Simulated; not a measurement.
# Simulated STM of 1T-SiSTe, 2 layers, AB, part 2 of 3

What would an STM show on 1T-SiSTe, 2 layers, AB at several biases?

Plane-wave DFT, PBE-D4, built-in PAW (the session's first sound run).

So far. Step 2 (Relaxing the slab): The lattice constant a goes from 3.361 to 3.486 Å.

## 3. Band densities for the images

This step: plane-wave DFT, PBE-D4, built-in PAW; Tersoff-Hamann images.

In the Tersoff-Hamann model the current follows the density of the states between the Fermi level and the bias, at the tip's place. That density is a faint tail, so the mesh is dense, empty bands are added and converged tightly, and narrow windows give the spectrum.

The cell differs from the one that the last finished run ended in (c 46.560 → 26.246 Å).

input.yaml

```yaml
crystal:
  lattice:
    - [3.4856747751, 0.0, 0.0]
    - [-1.7428373875, 3.0186829045, 0.0]
    - [0.0, 0.0, 26.2460349098]
  atoms:
    - { symbol: Te, position: [0.6666666667, 0.3333333333, 0.323858443] }
    - { symbol: Si, position: [0.0, 0.0, 0.3907076395] }
    - { symbol: S, position: [0.3333333333, 0.6666666667, 0.438472205] }
    - { symbol: Te, position: [0.0, 0.0, 0.5610764387] }
    - { symbol: Si, position: [0.3333333333, 0.6666666667, 0.6284996551] }
    - { symbol: S, position: [0.6666666667, 0.3333333333, 0.676141557] }
kpoints:
  mp_grid: { grid: [24, 24, 1] }
hamiltonian:
  xc: pbe
  dispersion: d4
scf:
  occupations: { method: fermi_dirac, width: 0.05 }
  convergence: { dr2_threshold: 1.0e-09 }
  n_extra_bands: 13
efield:
  axis: 3
  dipole_correction: true
  ramp_position: 0.97
  ramp_width: 0.06
output:
  band_densities:
    - { e_range: [-1.0, 0] }
    - { e_range: [-1.5, 0] }
    - { e_range: [-2.5, 0] }
    - { e_range: [0, 1.0] }
    - { e_range: [0, 1.5] }
    - { e_range: [0, 2.5] }
    - { e_range: [-3.0, -2.8] }
    - { e_range: [-2.8, -2.6] }
    - { e_range: [-2.6, -2.4] }
    - { e_range: [-2.4, -2.2] }
    - { e_range: [-2.2, -2.0] }
    - { e_range: [-2.0, -1.8] }
    - { e_range: [-1.8, -1.6] }
    - { e_range: [-1.6, -1.4] }
    - { e_range: [-1.4, -1.2] }
    - { e_range: [-1.2, -1.0] }
    - { e_range: [-1.0, -0.8] }
    - { e_range: [-0.8, -0.6] }
    - { e_range: [-0.6, -0.4] }
    - { e_range: [-0.4, -0.2] }
    - { e_range: [-0.2, 0.0] }
    - { e_range: [0.0, 0.2] }
    - { e_range: [0.2, 0.4] }
    - { e_range: [0.4, 0.6] }
    - { e_range: [0.6, 0.8] }
    - { e_range: [0.8, 1.0] }
    - { e_range: [1.0, 1.2] }
    - { e_range: [1.2, 1.4] }
    - { e_range: [1.4, 1.6] }
    - { e_range: [1.6, 1.8] }
    - { e_range: [1.8, 2.0] }
    - { e_range: [2.0, 2.2] }
    - { e_range: [2.2, 2.4] }
    - { e_range: [2.4, 2.6] }
    - { e_range: [2.6, 2.8] }
    - { e_range: [2.8, 3.0] }
  band_residual_tolerance: 0.0001
  dos: { projected: true, e_range: [-5, 4] }
  write_potential: true
  write_density: true
  volumetric_format: npy
```

Started as:

```sh
dft run input.yaml --threads 2 --pin off --max-ram 3072MiB --backend cpu --events-out ev --progress --plain --runs-dir out
```

Numbers of over 12 decimals in the logs are rounded to 6 here.

Log:

```text
[...]
Crystal: 6 atoms, lattice volume = 276.165 Å³
Basis set: ecut = 420 eV, 5385 PW (Γ)
Bands: 39, of which v1, the nominal top of the filled ones, is band 26 counted from 1 (25 counted from 0)
Symmetry: 6 space group operations
[...]
k-points: 61 of 576 (time reversal used)
[...]
SCF iter   1: F=—  HF=-17038.552082 eV  |F-HF|=—  |Δ(HF+E_count)|=         —  Δρ=2.30e-3  dr2=3.13e-1  ethr=1.77e-3  p=-0.073 e·Å  D=-4.77e-2 V/Å  ΔV_dip=1.25 eV  dr2_dipole=1.26e-1  V_vac-E_F(+/−)=5.16/3.90 eV  ⟨swp⟩=9.4  Hψ=13657  notcnv=0  defer=108
efield: sawtooth ramp at fractional position 0.9700 (set: `efield.ramp_position`, or a place that a band, a saddle search or an elastic batch's reference lends), width 0.0600; the density the first Hamiltonian is built on has a dipole p = -0.073 e·Å; the dipole correction subtracts the counter field D = -4.77e-2 V/Å, which shifts the + side's vacuum level by +1.25 eV against the − side's; the planar-averaged density in the ramp window peaks in size at 2.0e-5 e/Å³
[...]
SCF iter   2: F=—  HF=-17038.544607 eV  |F-HF|=—  |Δ(HF+E_count)|=   7.47e-3  Δρ=1.18e-3  dr2=2.42e-2  ethr=6.02e-4  p=-0.041 e·Å  D=-2.71e-2 V/Å  ΔV_dip=0.71 eV  dr2_dipole=7.45e-4  V_vac-E_F(+/−)=5.15/4.44 eV  ⟨swp⟩=2.7  Hψ=3340  notcnv=0  defer=265
[...]
SCF iter   8: F=-17038.541058 eV  HF=-17038.541058 eV  |F-HF|=2.36e-10  |Δ(HF+E_count)|=   9.36e-9  Δρ=4.56e-7  dr2=9.33e-10  ethr=1.92e-12  p=-0.044 e·Å  D=-2.87e-2 V/Å  ΔV_dip=0.75 eV  dr2_dipole=9.16e-11  V_vac-E_F(+/−)=5.06/4.31 eV  ⟨swp⟩=19.0  Hψ=13231  notcnv=0
SCF 1 converged in 8 iterations: F = -17038.541058 eV  dr2 = 9.33e-10
[...]
SCF converged after 8 iterations
Free energy (F): -17038.541058 eV
[...]
Internal energy: -17038.524263 eV  (E = F + TS)
E sigma→0 (E₀):  -17038.532661 eV
Entropy (-TS):   -0.016796 eV (-2.799 meV/atom)
Fermi energy:    1.837646 eV
Dipole field:    D = -0.028668 V/Å  (p = -0.043753 e·Å, saw-weighted, corrected)
Work function:   Φ+ = 5.0581 eV   Φ− = 4.3056 eV
Levels:          The Fermi level and band energies are counted from a zero that moves with the ramp; work functions are not
[...]
--- Band table (eV; the first three rows and the last of 61) ---
  k-point 0: bands = [... 22 lower, 2.3657, 2.3657, 2.4387, 2.4387, 2.7618, 3.1648, 5.0910, 5.3465, ... 9 higher]
  k-point 1: bands = [... 22 lower, 2.1181, 2.2028, 2.3463, 2.4200, 2.9423, 3.3003, 5.1326, 5.2850, ... 9 higher]
  k-point 2: bands = [... 22 lower, 1.5597, 1.6647, 2.2818, 2.3596, 3.2752, 3.5709, 5.0148, 5.1566, ... 9 higher]
  k-point 60: bands = [... 22 lower, -0.8547, -0.7213, -0.0570, -0.0545, 2.3736, 2.4417, 5.3332, 5.5125, ... 9 higher]
--- Band densities, each state counted as filled ---
  window                                       electrons  max residual (eV)  cut levels
  e_range: [-1, 0]                              2.125000             5.7e-6           0
  e_range: [-1.5, 0]                            3.250000             5.7e-6           0
  e_range: [-2.5, 0]                            7.388889             5.7e-6           0
  e_range: [0, 1]                               2.385417             4.2e-5           0
  e_range: [0, 1.5]                             3.180556             4.2e-5           0
  e_range: [0, 2.5]                             3.993056             4.2e-5           0
  e_range: [-3, -2.8]                           0.770833             5.1e-6           0
  e_range: [-2.8, -2.6]                         0.548611             4.9e-6           0
  e_range: [-2.6, -2.4]                         1.322917             4.9e-6           0
  e_range: [-2.4, -2.2]                         0.625000             4.9e-6           0
  e_range: [-2.2, -2]                           0.628472             5.0e-6           0
  e_range: [-2, -1.8]                           1.024306             4.8e-6           0
  e_range: [-1.8, -1.6]                         1.000000             4.8e-6           0
  e_range: [-1.6, -1.4]                         0.375000             4.9e-6           0
  e_range: [-1.4, -1.2]                         0.500000             5.1e-6           0
  e_range: [-1.2, -1]                           0.354167             4.8e-6           0
  e_range: [-1, -0.8]                           0.541667             5.0e-6           0
  e_range: [-0.8, -0.6]                         0.364583             4.2e-6           0
  e_range: [-0.6, -0.4]                         0.385417             4.9e-6           0
  e_range: [-0.4, -0.2]                         0.416667             5.0e-6           0
  e_range: [-0.2, 0]                            0.416667             5.7e-6           0
  e_range: [0, 0.2]                             0.395833             4.2e-5           0
  e_range: [0.2, 0.4]                           0.500000             3.0e-5           0
  e_range: [0.4, 0.6]                           0.597222             3.3e-5           0
  e_range: [0.6, 0.8]                           0.388889             2.8e-5           0
  e_range: [0.8, 1]                             0.503472             2.6e-5           0
  e_range: [1, 1.2]                             0.333333             2.5e-5           0
  e_range: [1.2, 1.4]                           0.378472             2.9e-5           0
  e_range: [1.4, 1.6]                           0.312500             2.4e-5           0
  e_range: [1.6, 1.8]                           0.395833             3.2e-5           0
  e_range: [1.8, 2]                             0.187500             3.2e-5           0
  e_range: [2, 2.2]                             0.000000                  -           0
  e_range: [2.2, 2.4]                           0.000000                  -           0
  e_range: [2.4, 2.6]                           0.000000                  -           0
  e_range: [2.6, 2.8]                           0.270833             3.3e-5           0
  e_range: [2.8, 3]                             0.312500             3.4e-5           0
```

It took 81 s on 2 threads of Arm Neoverse N1, shared host; peak memory 0.95 GiB.

The column dr2 measures how far the density is from self-consistency, as an energy; F and HF (Harris–Foulkes) agree once it is small.

Numbers from this step:

- energy at zero smearing: -17038.5327 eV
- work function, upper face: 5.058 eV
- work function, lower face: 4.306 eV
- dipole along the normal: -0.04375 e·Å
- decay constant at -1 V: 1.342 Å⁻¹
- decay constant at -1.5 V: 1.380 Å⁻¹
- decay constant at -2.5 V: 1.426 Å⁻¹
- decay constant at +1 V: 1.357 Å⁻¹
- decay constant at +1.5 V: 1.172 Å⁻¹
- decay constant at +2.5 V: 1.054 Å⁻¹
- step between the vacuum levels: 0.7524 eV

Tip height over the top atom over a1 and a2. Constant current at the density 3.878e-06 e/Å^3, sample bias +1.5 V.

Ten even steps from '_' (3.961 Å) to '@' (4.048 Å):
```
@@@@@@%%##**++==----::::::::----==++**##%%@@@@@@
@@@@%%####**++==--::::..::::--==++**####%%@@@@@@
@@%%####**++==--::........::--==++**####%%@@@@@@
%%####**++==--::..........::--==++**####%%%%%%%%
##****++==--::....____....::--==++****####%%%%##
**++++==--::..__________..::--==++++**##########
++====--::..____________..::--====++************
==----::....__________....::----==++++++++++++++
----::....____________....::----======++++======
--::::....__________....::::------==========----
::::........____........::::::----------------::
::::::..............::::::::::::::------::::::::
::::::::::::::::::::::::::::::::::::::::::::::::
----------------------::::::::::::::::::::::::::
----============--------::::::::::::::::::::----
====++++++++++======----::::::::..::::::::----==
++++********++++++====----::::::::::::----====++
****######******++====----::::::::::----====++**
##############**++++==----::::::::----==++++**##
%%%%%%%%%%####**++++==--::::::::::--==++++**####
@@@@@@@@%%%%##**++====--::::::::--====++**##%%%%
@@@@@@@@%%%%##**++==----::::::----==++**##%%%%@@
@@@@@@@@%%####**++==--::::::::--==++**####%%@@@@
@@@@@@@@%%##**++==----::::::----==++**##%%@@@@@@
```
Columns: a1 from 0 to 0.958; rows upwards: a2 from 0 to 0.958.

Tip height over the top atom over a1 and a2. Constant current at the density 2.114e-06 e/Å^3, sample bias -1.5 V.

Ten even steps from '_' (3.93 Å) to '@' (4.07 Å):
```
----------============================----------
------------------------------------------------
------------::::::::::::::::::::------------====
==--------::::::..........::::::--------========
====----::::......____......::::----============
====--::::....__________....::::--======++++++==
====--::::..____________..::::--====++++++++++++
++==--::....__________....::--==++++**********++
++==--::..____________..::--==++++****####****++
++==--::..__________..::--==++****##########****
++==--::....____....::--==++**####%%%%%%%%####**
++==--::..........::--==++**##%%%%%%%%%%%%%%##**
++==--::::....::::--==++**##%%%%@@@@@@@@%%%%##**
++==--::::::::::--==++**##%%%%@@@@@@@@@@%%%%##**
++==--::::::::--==++**##%%%%@@@@@@@@@@@@%%%%##**
++==----------==++++**##%%@@@@@@@@@@@@@@%%##**++
====--------====++**##%%%%@@@@@@@@@@@@%%%%##**++
====------====++****##%%%%@@@@@@@@@@%%%%##****++
==--------====++**####%%%%@@@@@@@@%%%%####**++==
==------====++++**####%%%%%%%%%%%%%%####**++++==
--------====++++****####%%%%%%%%####****++++====
------======++++******##########******++++======
------========++++++************++++++========--
--------========++++++++++++++++++========------
```
Columns: a1 from 0 to 0.958; rows upwards: a2 from 0 to 0.958.

Tip height over the top atom over a1 and a2. Constant current at the density 1.403e-06 e/Å^3, sample bias -1 V.

Ten even steps from '0' (3.92 Å) to '9' (4.04 Å):
```
999987765544445567789999
999876654433344566789999
998766543322334566789999
887654432212234456788999
876643221111223466788998
776542110001124567788888
765432100001234567888888
654321000001234567888887
654321000012345677888877
543211000112345678888876
543221111223456778888776
543322122334567788888776
544332233445677888888776
554443444556778888888776
655544555667788888888776
666656666777888888888777
776666777788888888888877
777777788888888888888888
888888888888888888888888
899988888888888888888888
999999888887777778888899
999999888777777777888999
999998887766666677888999
999988776655555667788999
```
Columns: a1 from 0 to 0.958; rows upwards: a2 from 0 to 0.958.

Tip height over the top atom over a1 and a2. Constant current at the density 4.827e-04 e/Å^3, sample bias -2.5 V.

Values in Å, 12 rows by 16 columns, each cell a mean:
```
2.24 2.26 2.30 2.35 2.40 2.43 2.46 2.47 2.47 2.45 2.42 2.39 2.33 2.29 2.25 2.23
2.31 2.31 2.32 2.33 2.35 2.36 2.37 2.37 2.36 2.35 2.34 2.33 2.31 2.31 2.31 2.31
2.39 2.37 2.34 2.32 2.30 2.29 2.28 2.29 2.30 2.32 2.35 2.37 2.39 2.41 2.41 2.41
2.46 2.42 2.36 2.32 2.27 2.24 2.25 2.28 2.34 2.38 2.44 2.48 2.51 2.52 2.51 2.50
2.51 2.46 2.38 2.32 2.26 2.25 2.30 2.35 2.43 2.49 2.55 2.58 2.60 2.61 2.59 2.56
2.53 2.46 2.38 2.32 2.29 2.31 2.39 2.46 2.54 2.59 2.64 2.66 2.67 2.66 2.63 2.60
2.52 2.45 2.36 2.32 2.33 2.39 2.48 2.55 2.62 2.66 2.70 2.71 2.71 2.69 2.65 2.60
2.48 2.41 2.34 2.33 2.38 2.45 2.55 2.61 2.67 2.70 2.73 2.73 2.71 2.69 2.63 2.57
2.42 2.35 2.32 2.35 2.43 2.50 2.59 2.64 2.69 2.72 2.73 2.72 2.69 2.65 2.58 2.51
2.34 2.29 2.31 2.36 2.45 2.52 2.60 2.65 2.68 2.69 2.69 2.67 2.63 2.58 2.50 2.42
2.26 2.25 2.30 2.37 2.46 2.52 2.58 2.62 2.64 2.64 2.63 2.60 2.54 2.48 2.39 2.32
2.22 2.24 2.30 2.36 2.44 2.49 2.53 2.56 2.57 2.56 2.53 2.49 2.43 2.37 2.29 2.24
```
Columns: a1 from 0 to 0.958; rows upwards: a2 from 0 to 0.958.

Density over a1 and a2. Constant height 4 Å over the top atom, sample bias -2.5 V.

Ten even steps from '0' (5.54 × 1e-6 e/Å³) to '9' (9.14 × 1e-6 e/Å³):
```
000011222333333222110000
000011122222222211100000
000111111222211111100000
111111111111111111111111
111111111111111111111111
221111000000011112222222
222111000000111222333333
322111000001112233444443
332211000011223344555544
432211000112234456666654
432211001122345667777665
432211011223456778887765
432111111234567888888765
432111112345678899988765
322111122346788999988764
321111123456789999987654
221111223467889999887643
211111234567889998876543
110011234567888888765432
100011234567788877654321
000011234566777766543211
000011234456666654432110
000011233445555443321100
000011223344444332211000
```
Columns: a1 from 0 to 0.958; rows upwards: a2 from 0 to 0.958.

Table of local density of states 4 A over the top atom by energy, zero at the Fermi level; values in e/(Å³ eV):

```tsv
energy (eV)	mean over the cell	over S (atom 6)	over Si (atom 5)	over Te (atom 4)
-2.90	3.5e-6	4.4e-6	3.1e-6	3.1e-6
-2.70	7.1e-7	1.0e-6	5.5e-7	5.9e-7
-2.30	2.6e-6	3.8e-6	2.0e-6	1.9e-6
-2.10	9.0e-6	1.1e-5	8.1e-6	8.0e-6
-1.70	6.7e-6	9.5e-6	5.6e-6	5.0e-6
-1.50	9.3e-7	1.5e-6	7.7e-7	5.4e-7
-1.10	1.1e-6	1.6e-6	1.0e-6	8.6e-7
-0.90	1.9e-6	2.2e-6	1.7e-6	1.7e-6
-0.50	8.8e-7	9.5e-7	6.3e-7	1.0e-6
-0.30	1.4e-6	1.4e-6	9.5e-7	1.8e-6
-0.10	1.6e-6	1.5e-6	1.2e-6	2.1e-6
0.30	1.6e-6	1.5e-6	1.1e-6	2.1e-6
0.50	1.8e-6	1.5e-6	1.4e-6	2.4e-6
0.90	2.4e-6	2.1e-6	2.4e-6	2.6e-6
1.10	3.1e-6	3.0e-6	3.1e-6	3.2e-6
1.50	5.0e-6	5.1e-6	4.8e-6	4.9e-6
1.70	1.0e-5	1.1e-5	9.8e-6	9.7e-6
2.10	0	0	0	0
2.30	0	0	0	0
2.70	5.0e-7	5.0e-7	6.7e-7	4.5e-7
2.90	5.8e-6	4.7e-6	5.8e-6	6.9e-6
```

States from -1 to 0 eV. Table of planar mean of the window's density by height over the top atom:

```tsv
height over the top atom (Å)	planar mean of the window's density (e/Å³)
1.50	0.00101
1.75	5.3e-4
2.00	2.8e-4
2.25	1.5e-4
2.50	7.6e-5
2.75	3.9e-5
3.00	2.0e-5
3.25	1.0e-5
3.50	5.4e-6
3.75	2.7e-6
4.00	1.4e-6
4.25	7.2e-7
4.50	3.7e-7
4.75	1.9e-7
5.00	9.5e-8
5.25	4.9e-8
5.50	2.5e-8
5.75	1.3e-8
6.00	6.6e-9
6.25	3.4e-9
6.50	1.8e-9
6.75	9.1e-10
7.00	4.7e-10
```

Projected DOS per atom over height of the atomic layer and energy from the Fermi level. Layers: Te Si S Te Si S from below.

Ten even steps from '0' (0.00 states/eV) to '9' (1.37 states/eV), each cell a mean:
```
382393
382262
131020
000000
000000
121122
121121
221232
331331
321321
311311
411411
502502
503704
905815
915716
516416
214214
225327
449348
336235
224235
```
Columns: height of the atomic layer (Å) from 8.5 to 17.7 (not evenly spaced); rows upwards: energy from the Fermi level (eV) from -4.97 to 3.92.

Band density in the ca plane at fractional y = 0.000, with atoms of Si and Te within 0.2 Å of it.

Ten even steps from '0' (0.000 Å⁻³) to '9' (0.062 Å⁻³), each cell a mean:
```
00000000000000001244322100000022343331000000
00000000000001233456532100000125778742100110
00000000000002467654321111000024798642101111
00000000000012589752101232100012344332111221
00000000000012699742101232100001233332111221
00000000000002578753211121100013566542111111
00000000000001345555431110000025899742101110
00000000000000112346432100000024555531100000
00000000000000000133112100000011353221000000
```
Columns run along c (16.0 Å, from fractional 0.11 to 0.72 of the cell), rows up along a (3.5 Å). Atoms in or near the plane, at fractional coordinates: Si at (0.39, 0.00), Te at (0.56, 0.00).

Band density in the ca plane at fractional y = 0.000, with atoms of Si and Te within 0.2 Å of it.

Values in Å⁻³, 5 rows by 16 columns, each cell a mean:
```
0.000 0.000 0.000 0.000 0.000 0.001 0.008 0.022 0.040 0.018 0.005 0.004 0.035 0.054 0.052 0.011
0.000 0.000 0.000 0.000 0.000 0.002 0.026 0.065 0.039 0.014 0.016 0.006 0.022 0.065 0.048 0.013
0.000 0.000 0.000 0.000 0.000 0.003 0.035 0.080 0.030 0.011 0.026 0.007 0.010 0.031 0.030 0.014
0.000 0.000 0.000 0.000 0.000 0.002 0.021 0.053 0.044 0.017 0.011 0.005 0.028 0.075 0.055 0.012
0.000 0.000 0.000 0.000 0.000 0.001 0.005 0.014 0.033 0.016 0.004 0.003 0.033 0.044 0.046 0.010
```
Columns run along c (16.0 Å, from fractional 0.05 to 0.66 of the cell), rows up along a (3.5 Å). Atoms in or near the plane, at fractional coordinates: Si at (0.39, 0.00), Te at (0.56, 0.00).

Band density in the ca plane at fractional y = 0.000, with atoms of Si and Te within 0.2 Å of it.

Ten even steps from '0' (0.00 Å⁻³) to '9' (0.18 Å⁻³), each cell a mean:
```
00000000000000111234211100001499445873100000
00000000000001223345321110001369767963100000
00000000000012455554211121100135777642111111
00000000000024677653111233210012333331123332
00000000000024677652101233210011222221123332
00000000000013566653111222100123555432112222
00000000000012344454311111001257878853101111
00000000000001112344311100001489646973100000
00000000000000001133111100001598455884100000
```
Columns run along c (16.0 Å, from fractional 0.11 to 0.72 of the cell), rows up along a (3.5 Å). Atoms in or near the plane, at fractional coordinates: Si at (0.39, 0.00), Te at (0.56, 0.00).

By hand: a state at energy E under a flat barrier decays with κ = 0.512 √(barrier in eV) Å⁻¹. For the window at +1 V the mean barrier is 5.06 − (+0.50) = 4.56 eV, so κ = 1.09 Å⁻¹ for states at the zone centre; the fit gives 1.36 Å⁻¹. It is larger, as for states with momentum along the surface, which decay faster.

Over the biases and setpoints the corrugation runs from 0.046 to 0.52 Å.

[end of part 2 of 3]

[Logs are printed without paths, hosts, clocks, repeated set-up lines and the standing remarks that a program may print on its own settings, such as how far it seeks lower states.]

[Hosts, paths, dates, database ids (printed as entryN), source tags and the programs' standing remarks are cut or masked in the printed files.]
